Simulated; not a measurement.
## Thickness series of a Mg/MoS2/ZrN junction

How fast does the current through Mg/MoS2/ZrN fall with each added layer? The lower electrode is Mg hcp(0001), the upper one ZrN rock salt(111); the barrier is MoS2 3R layers (two layers in the relaxed core). In the first transport cell, after relaxation, the nearest pair of electrode and barrier is Mg–S at 2.58 Å, along the normal, at the lower face and N–S at 3.24 Å, at a slant, too long for a bond, at the upper one. A gap without bonds adds to the barrier. All share a net of side 3.17 Å, which strains the lower electrode by -0.6 %, the upper one by -2.5 % and the barrier by +0.0 %, against typed lattice constants near PBE's. The first steps treat the bulk electrodes alone.

Calculated with an electronic-structure code; PBE+D3(BJ) DFT, plane waves, PAW files, in the first sound run; inputs show where later runs differ.

**1. The structure**

Symmetry: P6_3/mmc, No. 194, hexagonal system. The conventional cell has a = 3.170 Å, b = 3.170 Å, c = 5.213 Å, α = 90.00°, β = 90.00°, γ = 120.00°. Nearest to Mg lie 12 Mg at 3.17 to 3.18 Å.

**2. The strained electrode, 2 atoms, electrode Mg hcp(0001)**

The electrode is held to the junction's net and relaxed along the normal; its spacing is used for the ideal lead layers.

Contents of input.yaml:

```yaml
crystal:
  lattice:
    - [3.17, 0.0, 0.0]
    - [-1.585, 2.74530053, 0.0]
    - [0.0, 0.0, 5.2127774295]
  atoms:
    - { symbol: Mg, position: [0.0, 0.0, 0.0] }
    - { symbol: Mg, position: [0.3333333333, 0.6666666667, 0.5] }
kpoints:
  mp_grid: { grid: [12, 12, 6] }
scf:
  occupations: { method: fermi_dirac, width: 0.1 }
  max_iter: 150
hamiltonian:
  xc: pbe
  dispersion: d3bj
relax:
  f_tol: 0.01
  max_steps: 40
  cell: { fix: [a, b, angles] }
```

The run is started by

```
> dft run input.yaml --threads 4 --pin off --max-ram 10240MiB --backend cpu --events-out ev --progress --plain --runs-dir out
```

Numbers of over 12 decimals in the logs are rounded to 6 here.

Log:

```text
Engine: dft, aarch64-unknown-linux-gnu
Pseudopotentials: kind: paw
Pseudopotential: Mg, paw, valence charge 10, recommended cutoff 420 eV (normal), Mg.paw
Functional definition: PBE
  parameter kappa = 0.804
  parameter beta = 0.066725
  exchange = pbe_x(kappa = kappa, mu = beta*pi^2/3)
  correlation = pbe_c(beta = beta)
Crystal: 2 atoms, lattice volume = 45.365 Å³
Basis set: ecut = 420 eV, 893 PW (Γ), exchange–correlation on 48×48×72 points (8 copies of the dense FFT grid, shifted against one another)
Bands: 14, of which v1, the nominal top of the filled ones, is band 10 counted from 1 (9 counted from 0)
Symmetry: 24 space group operations
Space group: P63/mmc (ITA 194), of the structure as read, at distance tolerance 3.6e-5 Å
k-points: 76 of 864
Non-local potential: Mg, projectors of the file, l = 0: 3, l = 1: 2, l = 2: 1
PAW form: soft (Blöchl's): semilocal exchange-correlation on the pseudo side does not see the compensation charge
PAW one-centre angular grid: Mg, 110 points (default); XC on 64 Gauss nodes
Initial density: superposition of atomic densities (neutral atoms: chi_scale 0, normalization atom), corrected by the library's trained network
Initial wavefunctions: pseudopotential atomic-orbital guess
Functional: x = pbe(κ = 0.804, μ = 0.219515), c = pbe(β = 0.066725)
SCF iter   1: F=—  HF=-3848.193283 eV  |F-HF|=—  |Δ(HF+E_count)|=         —  Δρ=8.14e-4  dr2=3.40e-4  ethr=1.77e-3  ⟨swp⟩=5.0  Hψ=5335  notcnv=0
preconditioner: auto → none  [metal: Δε(μ)=0.214 eV  Ē_g=6.965 eV  σ=0.100 eV  W_gap=0.41  n_scr=8 (ndim 8)  ℏωp=11.0 eV  f_vac=0.000  D(μ)=0.83/eV (n_scr^D=2)  sad-step TF]
SCF iter   2: F=—  HF=-3848.192917 eV  |F-HF|=—  |Δ(HF+E_count)|=   3.67e-4  Δρ=5.19e-4  dr2=1.37e-4  ethr=1.70e-6  ⟨swp⟩=2.0  Hψ=2243  notcnv=0
SCF iter   3: F=—  HF=-3848.192931 eV  |F-HF|=—  |Δ(HF+E_count)|=   1.47e-5  Δρ=2.37e-4  dr2=1.37e-5  ethr=6.86e-7  ⟨swp⟩=2.0  Hψ=1833  notcnv=0
SCF iter   4: F=—  HF=-3848.192948 eV  |F-HF|=—  |Δ(HF+E_count)|=   1.65e-5  Δρ=9.55e-5  dr2=2.08e-6  ethr=6.83e-8  ⟨swp⟩=2.6  Hψ=1968  notcnv=0
iter 5 did not close the SCF: its close was put off for the readings that it lacked (scf_convergence_deferred on its scf_iter line)
SCF iter   5: F=-3848.192946 eV  HF=-3848.192946 eV  |F-HF|=7.12e-9  |Δ(HF+E_count)|=   1.73e-6  Δρ=5.31e-6  dr2=5.97e-9  ethr=1.04e-8  ⟨swp⟩=2.0  Hψ=1703  notcnv=0
SCF iter   6: F=-3848.192946 eV  HF=-3848.192946 eV  |F-HF|=6.62e-10  |Δ(HF+E_count)|=   7.60e-9  Δρ=1.77e-6  dr2=6.54e-10  ethr=2.99e-11  ⟨swp⟩=2.0  Hψ=3772  notcnv=0
SCF 1 converged in 6 iterations: F = -3848.192946 eV  dr2 = 6.54e-10
  greatest PAW one-centre occupation: 1.000 electrons in one spin orbital (limit 2), on the Mg atom at site 1 (counted from 0), in its partial waves of l = 0
relax step   1: F+E_penalty+E_count = -3848.19294607 eV  Δ(F+E_penalty+E_count) = +0.000e0 eV  max|allowed force component| = 1.388e-17 eV/Å  Δτ_max = 0.0000 Å  P = -1.553 GPa  Ω = 45.365 Å³  fix = [a, b, alpha, beta, gamma]  reactions: a -1.064, b -1.064 GPa  (6 SCF iters, dr2 threshold 1.00e-7 eV, accepted)
Crystal: 2 atoms, lattice volume = 44.288 Å³
Basis set: ecut = 420 eV, 857 PW (Γ), exchange–correlation on 48×48×72 points (8 copies of the dense FFT grid, shifted against one another)
Initial density: handed on by an earlier stage of this run
Initial wavefunctions: those handed on with the density
iter 1 solved again at ethr=4.08e-7 eV; its pass at ethr=3.10e-3 eV (dr2=8.15e-5 eV) is discarded
SCF iter   1: F=—  HF=-3848.203644 eV  |F-HF|=—  |Δ(HF+E_count)|=         —  Δρ=3.74e-4  dr2=8.25e-5  ethr=4.08e-7  ⟨swp⟩=2.0  Hψ=8364  notcnv=0
preconditioner: auto → none  [metal: Δε(μ)=0.067 eV  Ē_g=7.054 eV  σ=0.100 eV  W_gap=0.16  n_scr=8 (ndim 8)  ℏωp=11.2 eV  f_vac=0.000  D(μ)=0.79/eV (n_scr^D=2)]
SCF iter   2: F=—  HF=-3848.203579 eV  |F-HF|=—  |Δ(HF+E_count)|=   6.44e-5  Δρ=1.72e-4  dr2=1.66e-5  ethr=4.08e-7  ⟨swp⟩=1.0  Hψ=1064  notcnv=0
SCF iter   3: F=-3848.203564 eV  HF=-3848.203564 eV  |F-HF|=1.50e-8  |Δ(HF+E_count)|=   1.55e-5  Δρ=7.58e-6  dr2=1.98e-8  ethr=1.00e-9  ⟨swp⟩=3.9  Hψ=4178  notcnv=0
SCF 2 converged in 3 iterations: F = -3848.203564 eV  dr2 = 1.98e-8
relax step   2: F+E_penalty+E_count = -3848.20356364 eV  Δ(F+E_penalty+E_count) = -1.062e-2 eV  max|allowed force component| = 2.313e-18 eV/Å  Δτ_max = 0.0000 Å  P = -0.716 GPa  Ω = 44.288 Å³  energy of the carried Pulay correction = +2.212e-5 eV  fix = [a, b, alpha, beta, gamma]  reactions: a -0.768, b -0.768 GPa  (3 SCF iters, dr2 threshold 2.00e-7 eV, accepted)
Crystal: 2 atoms, lattice volume = 43.946 Å³
iter 1 solved again at ethr=4.76e-8 eV; its pass at ethr=3.10e-3 eV (dr2=9.51e-6 eV) is discarded
SCF iter   1: F=—  HF=-3848.204232 eV  |F-HF|=—  |Δ(HF+E_count)|=         —  Δρ=1.26e-4  dr2=9.18e-6  ethr=4.76e-8  ⟨swp⟩=3.1  Hψ=7946  notcnv=0
preconditioner: auto → none  [metal: Δε(μ)=0.064 eV  Ē_g=7.086 eV  σ=0.100 eV  W_gap=0.16  n_scr=8 (ndim 8)  ℏωp=11.2 eV  f_vac=0.000  D(μ)=0.77/eV (n_scr^D=2)]
SCF iter   2: F=—  HF=-3848.204209 eV  |F-HF|=—  |Δ(HF+E_count)|=   2.23e-5  Δρ=5.88e-5  dr2=1.90e-6  ethr=4.59e-8  ⟨swp⟩=1.0  Hψ=1064  notcnv=0
SCF iter   3: F=-3848.204207 eV  HF=-3848.204207 eV  |F-HF|=1.53e-9  |Δ(HF+E_count)|=   1.91e-6  Δρ=2.87e-6  dr2=2.69e-9  ethr=1.00e-9  ⟨swp⟩=3.4  Hψ=4123  notcnv=0
SCF 3 converged in 3 iterations: F = -3848.204207 eV  dr2 = 2.69e-9
relax step   3: F+E_penalty+E_count = -3848.20420745 eV  Δ(F+E_penalty+E_count) = -6.438e-4 eV  max|allowed force component| = 9.252e-18 eV/Å  Δτ_max = 0.0000 Å  P = -0.418 GPa  Ω = 43.946 Å³  energy of the carried Pulay correction = +2.926e-5 eV  fix = [a, b, alpha, beta, gamma]  reactions: a -0.635, b -0.635 GPa  (3 SCF iters, dr2 threshold 2.00e-7 eV, accepted)
Initial wavefunctions: pseudopotential atomic-orbital guess (no wavefunctions were taken with the density)
iter 1 solved again at ethr=2.90e-8 eV; its pass at ethr=3.10e-3 eV (dr2=5.80e-6 eV) is discarded
SCF iter   1: F=—  HF=-3848.204191 eV  |F-HF|=—  |Δ(HF+E_count)|=         —  Δρ=1.30e-5  dr2=1.31e-8  ethr=2.90e-8  ⟨swp⟩=3.4  Hψ=8306  notcnv=0
SCF iter   2: F=—  HF=-3848.204174 eV  |F-HF|=—  |Δ(HF+E_count)|=   1.73e-5  Δρ=6.26e-6  dr2=2.79e-9  ethr=6.57e-11  ⟨swp⟩=2.0  Hψ=1856  notcnv=0
SCF iter   3: F=—  HF=-3848.204174 eV  |F-HF|=—  |Δ(HF+E_count)|=   8.64e-9  Δρ=7.34e-7  dr2=4.80e-11  ethr=1.39e-11  ⟨swp⟩=2.0  Hψ=1829  notcnv=0
SCF iter   4: F=-3848.204174 eV  HF=-3848.204174 eV  |F-HF|=9.09e-13  |Δ(HF+E_count)|=  1.84e-10  Δρ=9.71e-8  dr2=8.73e-13  ethr=1.00e-12  ⟨swp⟩=5.2  Hψ=3897  notcnv=0
SCF 4 converged in 4 iterations: F = -3848.204174 eV  dr2 = 8.73e-13
relax step   4: F+E_penalty+E_count = -3848.20417412 eV  Δ(F+E_penalty+E_count) = +3.333e-5 eV  max|allowed force component| = 1.619e-17 eV/Å  Δτ_max = 0.0000 Å  P = -0.417 GPa  Ω = 43.946 Å³  fix = [a, b, alpha, beta, gamma]  reactions: a -0.634, b -0.634 GPa  stress off target by 1.61e-2 GPa on what of the cell is left free  SCF on the basis re-selected at this cell (its energy is not comparable with the rows above)  (4 SCF iters)
basis re-selected at this cell: Δ(F+E_penalty+E_count) = +3.333e-5 eV, ΔP = +0.001 GPa vs the last step (what re-selecting the basis moved, of the pressure what is left beyond the Pulay correction that the steps carried, after the strain that the cell walked since its last selection, with what the two solves' SCF thresholds leave and, on support functions, any second-order correction that the steps lacked; it is no m [...]
SCF converged after 4 iterations
Free energy (F): -3848.204174 eV
Harris-Foulkes:  -3848.204174 eV  (|F-HF|=9.09e-13)
Internal energy: -3848.178962 eV  (E = F + TS)
E sigma→0 (E₀):  -3848.191568 eV
Entropy (-TS):   -0.025212 eV (-12.606 meV/atom)
Fermi energy:    5.981152 eV
--- Per-component energies (eV) ---
  E_band       = -706.836255
  E_kinetic    = 150.259205
  E_local      = -3206.403547  (includes V_loc(G=0)·N_el)
  E_nonlocal   = 191.373407
  E_hartree    = 1143.865838
  E_xc         = -57.188217
  E_vxc        = -73.790738  (∫ρ·V_xc dr)
  E_paw        = -584.802264  (= ΣΔE_a)
  E_vpaw       = -56.006207  (= ΣTr[D̂ρ^β])
  E_aug_tail   = -0.000006  (compensation charges beyond the density's cutoff)
  E_ewald      = -1484.690910
  E_disp       = -0.592470  (pairwise vdW)
  E_smearing   = -0.025212  (= −TS)
  E_closure    = 0.000000  (closes the sum)
  Σ components = -3848.204174   (vs F -3848.204174, Δ=0.00e0)
--- Forces (eV/Å), atoms counted from 1 ---
  atom   1  Mg     0.00000000    -0.00000000     0.00000000
  atom   2  Mg    -0.00000000     0.00000000     0.00000000
  max |Σ_I F_I| component: 4.63e-18 eV/Å
--- Stress (GPa, compression-positive) ---
       -0.634224      -0.000000       0.000000
        0.000000      -0.634224       0.000000
        0.000000       0.000000       0.016135
  P = ⅓ Tr σ = -0.4174 GPa (-4.174 kbar)
--- Relaxed structure (3 steps of the walk, 3 accepted, 1 SCFs on fresh bases) ---
  F+E_penalty+E_count = -3848.20417412 eV   max|allowed force component| = 1.619e-17 eV/Å   (the final SCF, on the basis selected at the relaxed cell)
  cell:  # Å, volume = 43.9461 Å³
    - [3.170000, 0, 0.0]
    - [-1.585000, 2.745301, 0.0]
    - [0.0, 0.0, 5.049768]
  atoms:
    - { symbol: Mg, position: [9.251858539620026e-18, -5.0885221963063406e-17, 0.0] }
    - { symbol: Mg, position: [0.333333, 0.666667, 0.5] }
```

It took 2.2 s on 4 threads of Arm Neoverse V2, shared host; peak memory 0.33 GiB; 6.3 s of CPU time.

Relaxation path:

```csv
step,energy less that of the first step (eV),largest force component (eV/Å),pressure (GPa),volume (Å³)
1,0.0000,0.0000,-1.55,45.36
2,-0.0106,0.0000,-0.72,44.29
3,-0.0113,0.0000,-0.42,43.95
4*,-0.0112,0.0000,-0.42,43.95
```

Relaxation steps marked * repeat the geometry before them on a plane-wave basis chosen anew for their cell, so energy and pressure can jump there.

Forces are held to the 24 operations that the run works with; a distortion that breaks them can't arise in this run.

```csv
"conventional cell, symmetrised",before,after,change
a (Å),3.170,3.170,+0.0 %
b (Å),3.170,3.170,+0.0 %
c (Å),5.213,5.050,-3.1 %
volume (Å³/atom),22.68,21.97,-3.1 %
```

The relaxed structure:

```xyz
2
Lattice="3.1700 0.0000 0.0000 -1.5850 2.7453 0.0000 0.0000 0.0000 5.0498" Properties=species:S:1:pos:R:3 pbc="T T T"
Mg    0.0000    0.0000    0.0000
Mg    0.0000    1.8302    2.5249
```

Numbers from this step:

```
free energy  : -3848.2042 eV
Fermi energy : 5.981 eV
pressure     : -0.4174 GPa
```

**3. The strained electrode, 6 atoms, electrode ZrN rock salt(111)**

System of this step: ZrN. It takes space group R-3m (No. 166, trigonal). The conventional cell has a = 3.170 Å, b = 3.170 Å, c = 8.109 Å, α = 90.00°, β = 90.00°, γ = 120.00°. Nearest to Zr lie 6 N at 2.28 Å. Nearest to N lie 6 Zr at 2.28 Å. Farther neighbours and most contacts between anions are not listed.

The electrode is held to the junction's net and relaxed along the normal; its spacing is used for the ideal lead layers.

input.yaml, the sections that differ from step 2:

```yaml
crystal:
  lattice:
    - [3.17, 0.0, 0.0]
    - [-1.585, 2.74530053, 0.0]
    - [0.0, 0.0, 8.109219576]
  atoms:
    - { symbol: Zr, position: [0.0, 0.0, 0.0] }
    - { symbol: "N", position: [0.3333333333, 0.6666666667, 0.1666666667] }
    - { symbol: Zr, position: [0.6666666667, 0.3333333333, 0.3333333333] }
    - { symbol: "N", position: [0.0, 0.0, 0.5] }
    - { symbol: Zr, position: [0.3333333333, 0.6666666667, 0.6666666667] }
    - { symbol: "N", position: [0.6666666667, 0.3333333333, 0.8333333333] }
kpoints:
  mp_grid: { grid: [12, 12, 4] }
# scf, hamiltonian, relax: as in step 2
```

Log:

```text
[...]
Crystal: 6 atoms, lattice volume = 70.571 Å³
Basis set: ecut = 420 eV, 1395 PW (Γ), exchange–correlation on 48×48×120 points (8 copies of the dense FFT grid, shifted against one another)
Bands: 32, of which v1, the nominal top of the filled ones, is band 26 counted from 1 (25 counted from 0)
Symmetry: 36 space group operations
[...]
k-points: 69 of 576
[...]
SCF iter   1: F=—  HF=-13716.466334 eV  |F-HF|=—  |Δ(HF+E_count)|=         —  Δρ=1.53e-3  dr2=1.56e-3  ethr=1.77e-3  ⟨swp⟩=4.7  Hψ=8506  notcnv=0
[...]
SCF iter   6: F=-13716.464625 eV  HF=-13716.464625 eV  |F-HF|=5.97e-10  |Δ(HF+E_count)|=   2.17e-8  Δρ=2.97e-6  dr2=3.66e-9  ethr=1.96e-10  ⟨swp⟩=4.0  Hψ=6817  notcnv=0
SCF 1 converged in 6 iterations: F = -13716.464625 eV  dr2 = 3.66e-9
[...]
relax step   1: F+E_penalty+E_count = -13716.46462528 eV  Δ(F+E_penalty+E_count) = +0.000e0 eV  max|allowed force component| = 3.987e-27 eV/Å  Δτ_max = 0.0000 Å  P = +1.914 GPa  Ω = 70.571 Å³  fix = [a, b, alpha, beta, gamma]  reactions: a +5.656, b +5.656 GPa  (6 SCF iters, dr2 threshold 1.00e-7 eV, accepted)
Crystal: 6 atoms, lattice volume = 68.950 Å³
Basis set: ecut = 420 eV, 1347 PW (Γ), exchange–correlation on 48×48×120 points (8 copies of the dense FFT grid, shifted against one another)
[...]
SCF iter   5: F=-13716.471493 eV  HF=-13716.471493 eV  |F-HF|=1.17e-8  |Δ(HF+E_count)|=   5.26e-7  Δρ=1.35e-5  dr2=9.80e-8  ethr=1.18e-9  ⟨swp⟩=4.0  Hψ=7821  notcnv=0
SCF 2 converged in 5 iterations: F = -13716.471493 eV  dr2 = 9.80e-8
relax step   2: F+E_penalty+E_count = -13716.47149265 eV  Δ(F+E_penalty+E_count) = -6.867e-3 eV  max|allowed force component| = 2.015e-27 eV/Å  Δτ_max = 0.0000 Å  P = +8.594 GPa  Ω = 68.950 Å³  energy of the carried Pulay correction = +3.744e-3 eV  fix = [a, b, alpha, beta, gamma]  reactions: a +10.340, b +10.340 GPa  (5 SCF iters, dr2 threshold 6.00e-7 eV, accepted)
Crystal: 6 atoms, lattice volume = 69.725 Å³
Basis set: ecut = 420 eV, 1371 PW (Γ), exchange–correlation on 48×48×120 points (8 copies of the dense FFT grid, shifted against one another)
[...]
SCF iter   5: F=-13716.481681 eV  HF=-13716.481681 eV  |F-HF|=5.57e-9  |Δ(HF+E_count)|=   1.27e-7  Δρ=6.14e-6  dr2=2.00e-8  ethr=1.18e-9  ⟨swp⟩=4.0  Hψ=7042  notcnv=0
SCF 3 converged in 5 iterations: F = -13716.481681 eV  dr2 = 2.00e-8
relax step   3: F+E_penalty+E_count = -13716.48168078 eV  Δ(F+E_penalty+E_count) = -1.019e-2 eV  max|allowed force component| = 9.488e-28 eV/Å  Δτ_max = 0.0000 Å  P = +5.300 GPa  Ω = 69.725 Å³  energy of the carried Pulay correction = +1.942e-3 eV  fix = [a, b, alpha, beta, gamma]  reactions: a +8.006, b +8.006 GPa  (5 SCF iters, dr2 threshold 6.00e-7 eV, accepted)
[...]
relax step   4: F+E_penalty+E_count = -13716.48172587 eV  Δ(F+E_penalty+E_count) = -4.509e-5 eV  max|allowed force component| = 7.213e-27 eV/Å  Δτ_max = 0.0000 Å  P = +5.369 GPa  Ω = 69.708 Å³  energy of the carried Pulay correction = +1.981e-3 eV  fix = [a, b, alpha, beta, gamma]  reactions: a +8.055, b +8.055 GPa  (3 SCF iters, dr2 threshold 3.22e-8 eV, accepted)
[...]
relax step   5: F+E_penalty+E_count = -13716.47990404 eV  Δ(F+E_penalty+E_count) = +1.822e-3 eV  max|allowed force component| = 8.517e-29 eV/Å  Δτ_max = 0.0000 Å  P = +5.331 GPa  Ω = 69.708 Å³  fix = [a, b, alpha, beta, gamma]  reactions: a +8.032, b +8.032 GPa  stress off target by 7.29e-2 GPa on what of the cell is left free  SCF on the basis re-selected at this cell (its energy is not comparable with the rows above)  (5 SCF iters)
[...]
relax step   6: F+E_penalty+E_count = -13716.47993259 eV  Δ(F+E_penalty+E_count) = -2.855e-5 eV  max|allowed force component| = 2.221e-27 eV/Å  Δτ_max = 0.0000 Å  P = +5.376 GPa  Ω = 69.697 Å³  energy of the carried Pulay correction = +2.604e-5 eV  fix = [a, b, alpha, beta, gamma]  reactions: a +8.064, b +8.064 GPa  (3 SCF iters, dr2 threshold 1.33e-8 eV, accepted)
[...]
SCF iter   4: F=-13716.479896 eV  HF=-13716.479896 eV  |F-HF|=3.64e-12  |Δ(HF+E_count)|=  4.00e-11  Δρ=4.47e-7  dr2=4.83e-11  ethr=1.00e-12  ⟨swp⟩=4.0  Hψ=7666  notcnv=0
SCF 7 converged in 4 iterations: F = -13716.479896 eV  dr2 = 4.83e-11
relax step   7: F+E_penalty+E_count = -13716.47989592 eV  Δ(F+E_penalty+E_count) = +3.667e-5 eV  max|allowed force component| = 4.083e-28 eV/Å  Δτ_max = 0.0000 Å  P = +5.376 GPa  Ω = 69.697 Å³  fix = [a, b, alpha, beta, gamma]  reactions: a +8.064, b +8.064 GPa  stress off target by 4.48e-4 GPa on what of the cell is left free  SCF on the basis re-selected at this cell (its energy is not comparable with the rows above)  (4 SCF iters)
[...]
SCF converged after 4 iterations
Free energy (F): -13716.479896 eV
[...]
Internal energy: -13716.419384 eV  (E = F + TS)
E sigma→0 (E₀):  -13716.449640 eV
Entropy (-TS):   -0.060512 eV (-10.085 meV/atom)
Fermi energy:    18.347743 eV
[...]
--- Stress (GPa, compression-positive) ---
        8.064315      -0.000000      -0.000000
       -0.000000       8.064315       0.000000
       -0.000000       0.000000      -0.000448
  P = ⅓ Tr σ = 5.3761 GPa (53.761 kbar)
--- Relaxed structure (5 steps of the walk, 5 accepted, 2 SCFs on fresh bases) ---
[...]
cell:  # Å, volume = 69.6971 Å³
    - [3.170000, 0, 0]
    - [-1.585000, 2.745301, 0]
    - [0, 0, 8.008764]
  atoms:
    - { symbol: Zr, position: [0, 0, 0] }
    - { symbol: N, position: [0.333333, 0.666667, 0.166667] }
    - { symbol: Zr, position: [0.666667, 0.333333, 0.333333] }
    - { symbol: N, position: [0, 0, 0.5] }
    - { symbol: Zr, position: [0.333333, 0.666667, 0.666667] }
    - { symbol: N, position: [0.666667, 0.333333, 0.833333] }
```

The job ended after 10 s (4 threads; peak memory 0.47 GiB).

This run has no spin polarisation although its electron count is odd.

The steps of the relaxation:

```
step  energy less that of the first step (eV)  largest force component (eV/Å)  pressure (GPa)  volume (Å³)
   1                                   0.0000                          0.0000            1.91        70.57
   2                                  -0.0069                          0.0000            8.59        68.95
   3                                  -0.0171                          0.0000            5.30        69.73
   4                                  -0.0171                          0.0000            5.37        69.71
  5*                                  -0.0153                          0.0000            5.33        69.71
   6                                  -0.0153                          0.0000            5.38        69.70
  7*                                  -0.0153                          0.0000            5.38        69.70
```

Relaxation steps marked * repeat the geometry before them on a plane-wave basis chosen anew for their cell, so energy and pressure can jump there.

Forces are held to the 36 operations that the run works with; a distortion that breaks them can't arise in this run.

```csv
"conventional cell, symmetrised",before,after,change
a (Å),3.170,3.170,+0.0 %
b (Å),3.170,3.170,+0.0 %
c (Å),8.109,8.009,-1.2 %
volume (Å³/atom),11.76,11.62,-1.2 %
```

The relaxed structure:

```xyz
6
Lattice="3.1700 0.0000 0.0000 -1.5850 2.7453 0.0000 0.0000 0.0000 8.0088" Properties=species:S:1:pos:R:3 pbc="T T T"
Zr    0.0000    0.0000    0.0000
N     0.0000    1.8302    1.3348
Zr    1.5850    0.9151    2.6696
N     0.0000    0.0000    4.0044
Zr    0.0000    1.8302    5.3392
N     1.5850    0.9151    6.6740
```

This step gave:

```yaml
free_energy: -13716.4799 eV
fermi_energy: 18.35 eV
pressure: 5.376 GPa
```

[end of part 1 of 6]

[Logs are printed without paths, hosts, clocks, repeated set-up lines and the standing remarks that a program may print on its own settings, such as how far it seeks lower states.]

[Hosts, paths, dates, database ids (printed as entryN), source tags and the programs' standing remarks are cut or masked in the printed files.]
